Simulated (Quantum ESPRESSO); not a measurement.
# 2H-MoSe2, 1 layer, rectangular cell, stepped through strain along the first axis, part 6 of 7

Aim: how the results for 2H-MoSe2, 1 layer, rectangular cell change with strain along the first axis.

Quantum ESPRESSO 7.5; plane-wave DFT, PBE, GBRV ultrasoft pseudopotentials.

So far. Step 6 (Band structure, -4 %): Along this path the valence top lies between Γ and X and the conduction bottom between Γ and X. Step 7 (Relaxation with pw.x, -3 %): The relaxation lowers the energy by 2 meV an atom.

**9. Relaxation with pw.x, 3 %**

File m7.relax.in:

```
&control
  prefix = 'm7.relax'
  outdir = './out'
  pseudo_dir = './pseudo'
  nstep = 40
  forc_conv_thr = 0.0003
  calculation = 'relax'
  tstress = .true.
/
&system
  ibrav = 0
  nat = 6
  ntyp = 2
  ecutwfc = 50
  ecutrho = 250
  occupations = 'smearing'
  smearing = 'fd'
  degauss = 0.002
/
&electrons
  conv_thr = 1e-09
  mixing_beta = 0.4
  electron_maxstep = 120
  mixing_mode = 'plain'
/
&ions
/
ATOMIC_SPECIES
  Se  78.9710  se_pbe_v1.uspp.F.UPF
  Mo  95.9500  mo_pbe_v1.uspp.F.UPF
CELL_PARAMETERS angstrom
  3.41786982351000 0.00000000000000 0.00000000000000
  0.00000000000000 5.74748835500000 0.00000000000000
  0.00000000000000 0.00000000000000 18.53106367400000
ATOMIC_POSITIONS crystal
  Se  0.999999999900 0.333334077800 0.409929228600
  Se  0.500000000000 0.833334166800 0.409929240600
  Mo  0.000000000000 -0.000001680600 0.500000000000
  Mo  0.500000000000 0.499998525100 0.500000000000
  Se  0.999999999900 0.333334077800 0.590070771400
  Se  0.500000000000 0.833334166800 0.590070759400
K_POINTS automatic
  10 6 1 0 0 0
```

Launch:

```bash
$ OMP_NUM_THREADS=1 mpirun -n 4 pw.x -nk 4 -in m7.relax.in > m7.relax.out
```

What it wrote:

```text
[banner, memory and clock lines left out]
Program PWSCF v.7.5 starts
[...]
Message from routine setup:
[...]
number of electrons       =        52.00
     number of Kohn-Sham states=           31
     kinetic-energy cutoff     =      50.0000  Ry
     charge density cutoff     =     250.0000  Ry
[...]
number of k points=    24  Fermi-Dirac smearing, width (Ry)=  0.0020
[...]
Dense  grid:   164063 G-vectors     FFT dimensions: (  36,  60, 180)
[...]
negative rho (up, down):  4.578E-03 0.000E+00
     Starting wfcs are   42 randomized atomic wfcs
[...]
negative rho (up, down):  4.742E-03 0.000E+00
[...]
estimated scf accuracy    <       0.33281755 Ry
[...]
negative rho (up, down):  4.647E-03 0.000E+00
[...]
estimated scf accuracy    <       0.66037458 Ry
[...]
negative rho (up, down):  4.659E-03 0.000E+00
[...]
estimated scf accuracy    <       0.01292913 Ry
[...]
negative rho (up, down):  4.713E-03 0.000E+00
[...]
estimated scf accuracy    <       0.02502714 Ry
[...]
negative rho (up, down):  4.706E-03 0.000E+00
[...]
estimated scf accuracy    <       0.01584271 Ry
[...]
negative rho (up, down):  4.710E-03 0.000E+00
[...]
estimated scf accuracy    <       0.00422234 Ry
[...]
negative rho (up, down):  4.711E-03 0.000E+00
[...]
estimated scf accuracy    <       0.00026797 Ry
[...]
negative rho (up, down):  4.716E-03 0.000E+00
[...]
estimated scf accuracy    <       0.00000924 Ry
[...]
negative rho (up, down):  4.721E-03 0.000E+00
[...]
estimated scf accuracy    <       0.00004926 Ry
[...]
negative rho (up, down):  4.724E-03 0.000E+00
[...]
estimated scf accuracy    <       0.00002038 Ry
[...]
negative rho (up, down):  4.725E-03 0.000E+00
[...]
estimated scf accuracy    <       0.00000184 Ry
[...]
negative rho (up, down):  4.726E-03 0.000E+00
[...]
estimated scf accuracy    <          5.6E-09 Ry
[...]
negative rho (up, down):  4.726E-03 0.000E+00
[...]
estimated scf accuracy    <       0.00000014 Ry
[...]
negative rho (up, down):  4.726E-03 0.000E+00
[...]
estimated scf accuracy    <       0.00000003 Ry
[...]
negative rho (up, down):  4.727E-03 0.000E+00
[...]
estimated scf accuracy    <          1.9E-09 Ry
[...]
negative rho (up, down):  4.727E-03 0.000E+00
[...]
the Fermi energy is     0.4904 ev
!    total energy              =    -453.38620515 Ry
     estimated scf accuracy    <          9.2E-11 Ry
     smearing contrib. (-TS)   =      -0.00000000 Ry
     internal energy E=F+TS    =    -453.38620515 Ry
[...]
one-electron contribution =   -1740.67884344 Ry
     hartree contribution      =     872.97902834 Ry
     xc contribution           =    -157.45662726 Ry
     ewald contribution        =     571.77023722 Ry
     convergence has been achieved in  16 iterations
     negative rho (up, down):  4.727E-03 0.000E+00
[...]
Total force =     0.023361     Total SCF correction =     0.000020
[...]
negative rho (up, down):  4.727E-03 0.000E+00
[...]
negative rho (up, down):  4.738E-03 0.000E+00
[...]
negative rho (up, down):  4.736E-03 0.000E+00
[...]
estimated scf accuracy    <       0.00002567 Ry
[...]
negative rho (up, down):  4.733E-03 0.000E+00
[...]
estimated scf accuracy    <       0.00005674 Ry
[...]
negative rho (up, down):  4.731E-03 0.000E+00
[...]
estimated scf accuracy    <       0.00000224 Ry
[...]
negative rho (up, down):  4.731E-03 0.000E+00
[...]
estimated scf accuracy    <       0.00000034 Ry
[...]
negative rho (up, down):  4.731E-03 0.000E+00
[...]
estimated scf accuracy    <       0.00000011 Ry
[...]
negative rho (up, down):  4.731E-03 0.000E+00
[...]
estimated scf accuracy    <       0.00000005 Ry
[...]
negative rho (up, down):  4.731E-03 0.000E+00
[...]
estimated scf accuracy    <          1.8E-09 Ry
[...]
negative rho (up, down):  4.731E-03 0.000E+00
[...]
the Fermi energy is     0.4963 ev
!    total energy              =    -453.38665746 Ry
     estimated scf accuracy    <          8.6E-10 Ry
     smearing contrib. (-TS)   =      -0.00000000 Ry
     internal energy E=F+TS    =    -453.38665746 Ry
[...]
one-electron contribution =   -1743.14507931 Ry
     hartree contribution      =     874.20526507 Ry
     xc contribution           =    -157.47202975 Ry
     ewald contribution        =     573.02518653 Ry
     convergence has been achieved in   8 iterations
     negative rho (up, down):  4.731E-03 0.000E+00
[...]
Total force =     0.015420     Total SCF correction =     0.000065
[...]
negative rho (up, down):  4.731E-03 0.000E+00
[...]
negative rho (up, down):  4.744E-03 0.000E+00
[...]
negative rho (up, down):  4.741E-03 0.000E+00
[...]
estimated scf accuracy    <       0.00002876 Ry
[...]
negative rho (up, down):  4.739E-03 0.000E+00
[...]
estimated scf accuracy    <       0.00006176 Ry
[...]
negative rho (up, down):  4.737E-03 0.000E+00
[...]
estimated scf accuracy    <       0.00000250 Ry
[...]
negative rho (up, down):  4.736E-03 0.000E+00
[...]
estimated scf accuracy    <       0.00000132 Ry
[...]
negative rho (up, down):  4.736E-03 0.000E+00
[...]
estimated scf accuracy    <       0.00000067 Ry
[...]
negative rho (up, down):  4.736E-03 0.000E+00
[...]
estimated scf accuracy    <       0.00000002 Ry
[...]
negative rho (up, down):  4.736E-03 0.000E+00
[...]
estimated scf accuracy    <          9.0E-09 Ry
[...]
negative rho (up, down):  4.736E-03 0.000E+00
[...]
estimated scf accuracy    <          6.9E-10 Ry
[...]
negative rho (up, down):  4.736E-03 0.000E+00
[...]
estimated scf accuracy    <          8.7E-10 Ry
[...]
negative rho (up, down):  4.736E-03 0.000E+00
[...]
estimated scf accuracy    <          6.8E-11 Ry
[...]
negative rho (up, down):  4.736E-03 0.000E+00
[...]
the Fermi energy is     0.5073 ev
!    total energy              =    -453.38693706 Ry
     estimated scf accuracy    <          3.3E-11 Ry
     smearing contrib. (-TS)   =      -0.00000000 Ry
     internal energy E=F+TS    =    -453.38693706 Ry
[...]
one-electron contribution =   -1745.91070074 Ry
     hartree contribution      =     875.57919810 Ry
     xc contribution           =    -157.48948749 Ry
     ewald contribution        =     574.43405307 Ry
     convergence has been achieved in  11 iterations
     negative rho (up, down):  4.736E-03 0.000E+00
[...]
Total force =     0.007137     Total SCF correction =     0.000012
[...]
negative rho (up, down):  4.736E-03 0.000E+00
[...]
negative rho (up, down):  4.748E-03 0.000E+00
[...]
negative rho (up, down):  4.745E-03 0.000E+00
[...]
estimated scf accuracy    <       0.00002358 Ry
[...]
negative rho (up, down):  4.743E-03 0.000E+00
[...]
estimated scf accuracy    <       0.00005441 Ry
[...]
negative rho (up, down):  4.741E-03 0.000E+00
[...]
estimated scf accuracy    <       0.00000163 Ry
[...]
negative rho (up, down):  4.740E-03 0.000E+00
[...]
estimated scf accuracy    <       0.00000034 Ry
[...]
negative rho (up, down):  4.740E-03 0.000E+00
[...]
estimated scf accuracy    <       0.00000030 Ry
[...]
negative rho (up, down):  4.740E-03 0.000E+00
[...]
estimated scf accuracy    <       0.00000002 Ry
[...]
negative rho (up, down):  4.740E-03 0.000E+00
[...]
estimated scf accuracy    <          5.2E-09 Ry
[...]
negative rho (up, down):  4.740E-03 0.000E+00
[...]
estimated scf accuracy    <          5.2E-10 Ry
[...]
negative rho (up, down):  4.740E-03 0.000E+00
[...]
estimated scf accuracy    <          2.2E-10 Ry
[...]
negative rho (up, down):  4.740E-03 0.000E+00
[...]
the Fermi energy is     0.5223 ev
!    total energy              =    -453.38701322 Ry
     estimated scf accuracy    <          9.7E-12 Ry
     smearing contrib. (-TS)   =      -0.00000000 Ry
     internal energy E=F+TS    =    -453.38701322 Ry
[...]
one-electron contribution =   -1748.37527074 Ry
     hartree contribution      =     876.80390301 Ry
     xc contribution           =    -157.50524458 Ry
     ewald contribution        =     575.68959909 Ry
     convergence has been achieved in  10 iterations
     negative rho (up, down):  4.740E-03 0.000E+00
[...]
Total force =     0.001432     Total SCF correction =     0.000006
[...]
negative rho (up, down):  4.740E-03 0.000E+00
[...]
negative rho (up, down):  4.740E-03 0.000E+00
[...]
negative rho (up, down):  4.740E-03 0.000E+00
[...]
estimated scf accuracy    <       0.00000006 Ry
[...]
negative rho (up, down):  4.740E-03 0.000E+00
[...]
estimated scf accuracy    <       0.00000007 Ry
[...]
negative rho (up, down):  4.740E-03 0.000E+00
[...]
estimated scf accuracy    <       0.00000001 Ry
[...]
negative rho (up, down):  4.740E-03 0.000E+00
[...]
estimated scf accuracy    <       0.00000001 Ry
[...]
negative rho (up, down):  4.740E-03 0.000E+00
[...]
estimated scf accuracy    <          7.9E-10 Ry
[...]
negative rho (up, down):  4.740E-03 0.000E+00
[...]
estimated scf accuracy    <          1.8E-10 Ry
[...]
negative rho (up, down):  4.740E-03 0.000E+00
[...]
estimated scf accuracy    <          1.7E-11 Ry
[...]
negative rho (up, down):  4.740E-03 0.000E+00
[...]
the Fermi energy is     0.5215 ev
!    total energy              =    -453.38701474 Ry
     estimated scf accuracy    <          7.8E-13 Ry
     smearing contrib. (-TS)   =      -0.00000000 Ry
     internal energy E=F+TS    =    -453.38701474 Ry
[...]
one-electron contribution =   -1748.45486718 Ry
     hartree contribution      =     876.84349226 Ry
     xc contribution           =    -157.50579109 Ry
     ewald contribution        =     575.73015127 Ry
     convergence has been achieved in   8 iterations
     negative rho (up, down):  4.740E-03 0.000E+00
[...]
Total force =     0.000740     Total SCF correction =     0.000001
[...]
negative rho (up, down):  4.740E-03 0.000E+00
[...]
negative rho (up, down):  4.740E-03 0.000E+00
[...]
negative rho (up, down):  4.740E-03 0.000E+00
[...]
estimated scf accuracy    <       0.00000006 Ry
[...]
negative rho (up, down):  4.740E-03 0.000E+00
[...]
estimated scf accuracy    <       0.00000004 Ry
[...]
negative rho (up, down):  4.740E-03 0.000E+00
[...]
estimated scf accuracy    <       0.00000002 Ry
[...]
negative rho (up, down):  4.740E-03 0.000E+00
[...]
estimated scf accuracy    <          1.4E-09 Ry
[...]
negative rho (up, down):  4.740E-03 0.000E+00
[...]
estimated scf accuracy    <          1.9E-09 Ry
[...]
negative rho (up, down):  4.740E-03 0.000E+00
[...]
estimated scf accuracy    <          1.5E-10 Ry
[...]
negative rho (up, down):  4.740E-03 0.000E+00
[...]
estimated scf accuracy    <          3.6E-11 Ry
[...]
negative rho (up, down):  4.740E-03 0.000E+00
[...]
the Fermi energy is     0.5206 ev
!    total energy              =    -453.38701529 Ry
     estimated scf accuracy    <          1.1E-12 Ry
     smearing contrib. (-TS)   =      -0.00000000 Ry
     internal energy E=F+TS    =    -453.38701529 Ry
[...]
one-electron contribution =   -1748.52681384 Ry
     hartree contribution      =     876.87924842 Ry
     xc contribution           =    -157.50628925 Ry
     ewald contribution        =     575.76683938 Ry
     convergence has been achieved in   8 iterations
     negative rho (up, down):  4.740E-03 0.000E+00
[...]
Total force =     0.000002     Total SCF correction =     0.000002
[...]
negative rho (up, down):  4.740E-03 0.000E+00
[...]
```

Run time: 7.6 min. Hardware: 4 MPI ranks of Arm Neoverse V1, shared host; peak memory 1.3 GiB.

The steps of the relaxation:

```
step  energy less that of the first step (eV)  largest force (eV/Å)
   1                                   0.0000                0.2761
   2                                  -0.0062                0.1880
   3                                  -0.0100                0.0906
   4                                  -0.0110                0.0203
   5                                  -0.0110                0.0105
   6                                  -0.0110                0.0000
```

The atoms that moved most (Å):

```
atom     dx      dy      dz  length
 Se5  0.000   0.004  -0.017   0.018
 Se1  0.000   0.004   0.017   0.018
 Se2  0.000   0.004   0.017   0.018
 Se6  0.000   0.004  -0.017   0.018
 Mo4  0.000  -0.007   0.000   0.007
 Mo3  0.000  -0.007   0.000   0.007
```

Final coordinates:

```xyz
6
Lattice="3.4179 0.0000 0.0000 0.0000 5.7475 0.0000 0.0000 0.0000 18.5311" Properties=species:S:1:pos:R:3
Se    3.4179    1.9195    7.6136
Se    1.7089    4.7933    7.6136
Mo    0.0000   -0.0074    9.2655
Mo    1.7089    2.8663    9.2655
Se    3.4179    1.9195   10.9174
Se    1.7089    4.7933   10.9174
```

The relaxation lowers the energy by 2 meV an atom.

This step gave:

```
free energy  : -6168.6446 eV
Fermi energy : 0.5206 eV
```

**10. Self-consistent run, 3 %**

File m7.scf.in:

```
&control
  prefix = 'm7.scf'
  outdir = './out'
  pseudo_dir = './pseudo'
  calculation = 'scf'
  tprnfor = .true.
/
&system
  ibrav = 0
  nat = 6
  ntyp = 2
  ecutwfc = 40
  ecutrho = 200
  occupations = 'smearing'
  smearing = 'fd'
  degauss = 0.002
  nbnd = 30
/
&electrons
  conv_thr = 1e-09
  mixing_beta = 0.4
  electron_maxstep = 120
  mixing_mode = 'plain'
/
ATOMIC_SPECIES
  Se  78.9710  se_pbe_v1.uspp.F.UPF
  Mo  95.9500  mo_pbe_v1.uspp.F.UPF
CELL_PARAMETERS angstrom
  3.41786982351000 0.00000000000000 0.00000000000000
  0.00000000000000 5.74748835500000 0.00000000000000
  0.00000000000000 0.00000000000000 18.53106367400000
ATOMIC_POSITIONS crystal
  Se  0.999999999900 0.333979138600 0.410858109900
  Se  0.500000000000 0.833979107600 0.410858102400
  Mo  0.000000000000 -0.001291580800 0.500000000000
  Mo  0.500000000000 0.498708421900 0.500000000000
  Se  0.999999999900 0.333979138600 0.589141890100
  Se  0.500000000000 0.833979107600 0.589141897600
K_POINTS automatic
  10 6 1 0 0 0
```

Launch:

```bash
$ OMP_NUM_THREADS=1 mpirun -n 4 pw.x -nk 4 -in m7.scf.in > m7.scf.out
```

What it wrote:

```text
[banner, memory and clock lines left out]
Program PWSCF v.7.5 starts
[...]
Message from routine setup:
[...]
number of electrons       =        52.00
     number of Kohn-Sham states=           30
     kinetic-energy cutoff     =      40.0000  Ry
     charge density cutoff     =     200.0000  Ry
[...]
number of k points=    24  Fermi-Dirac smearing, width (Ry)=  0.0020
[...]
Dense  grid:   117385 G-vectors     FFT dimensions: (  30,  50, 160)
[...]
negative rho (up, down):  4.963E-03 0.000E+00
     Starting wfcs are   42 randomized atomic wfcs
[...]
negative rho (up, down):  5.111E-03 0.000E+00
[...]
estimated scf accuracy    <       0.32845315 Ry
[...]
negative rho (up, down):  5.019E-03 0.000E+00
[...]
estimated scf accuracy    <       0.58092300 Ry
[...]
negative rho (up, down):  5.014E-03 0.000E+00
[...]
estimated scf accuracy    <       0.01683382 Ry
[...]
negative rho (up, down):  5.064E-03 0.000E+00
[...]
estimated scf accuracy    <       0.05819162 Ry
[...]
negative rho (up, down):  5.069E-03 0.000E+00
[...]
estimated scf accuracy    <       0.00085833 Ry
[...]
negative rho (up, down):  5.069E-03 0.000E+00
[...]
estimated scf accuracy    <       0.00038255 Ry
[...]
negative rho (up, down):  5.064E-03 0.000E+00
[...]
estimated scf accuracy    <       0.00015649 Ry
[...]
negative rho (up, down):  5.060E-03 0.000E+00
[...]
estimated scf accuracy    <       0.00001903 Ry
[...]
negative rho (up, down):  5.062E-03 0.000E+00
[...]
estimated scf accuracy    <       0.00000998 Ry
[...]
negative rho (up, down):  5.063E-03 0.000E+00
[...]
estimated scf accuracy    <       0.00000684 Ry
[...]
negative rho (up, down):  5.063E-03 0.000E+00
[...]
estimated scf accuracy    <       0.00000008 Ry
[...]
negative rho (up, down):  5.063E-03 0.000E+00
[...]
estimated scf accuracy    <       0.00000028 Ry
[...]
negative rho (up, down):  5.063E-03 0.000E+00
[...]
estimated scf accuracy    <       0.00000004 Ry
[...]
negative rho (up, down):  5.063E-03 0.000E+00
[...]
estimated scf accuracy    <          6.9E-09 Ry
[...]
negative rho (up, down):  5.063E-03 0.000E+00
[...]
estimated scf accuracy    <          1.8E-09 Ry
[...]
negative rho (up, down):  5.063E-03 0.000E+00
[...]
the Fermi energy is     0.3663 ev
!    total energy              =    -453.38491392 Ry
     estimated scf accuracy    <          4.3E-10 Ry
     smearing contrib. (-TS)   =      -0.00000000 Ry
     internal energy E=F+TS    =    -453.38491392 Ry
[...]
one-electron contribution =   -1748.52443463 Ry
     hartree contribution      =     876.88044436 Ry
     xc contribution           =    -157.50776295 Ry
     ewald contribution        =     575.76683930 Ry
     convergence has been achieved in  16 iterations
     negative rho (up, down):  5.063E-03 0.000E+00
[...]
Total force =     0.000130     Total SCF correction =     0.000042
[...]
```

It took 82 s on 4 MPI ranks; peak memory 0.91 GiB; 5.4 min of CPU time.

Read from the output:

| Property | Result |
| --- | --- |
| free energy | -6168.6160 eV |
| Fermi energy | 0.3663 eV |
| valence top, on the run's zero | -0.2314 eV |
| conduction bottom, on the run's zero | 1.153 eV |
| gap by band count | 1.384 eV |

(Part 6 of 7 ends here.)

[Logs are printed without paths, hosts, clocks, repeated set-up lines and the standing remarks that a program may print on its own settings, such as how far it seeks lower states.]

[Hosts, paths, dates, database ids (printed as entryN), source tags and the programs' standing remarks are cut or masked in the printed files.]

[Maps of the electrostatic potential energy from the unnamed code leave out the sawtooth potential of an applied field or a dipole correction, so their vacuum need not be flat; planar profiles and work functions include it.]
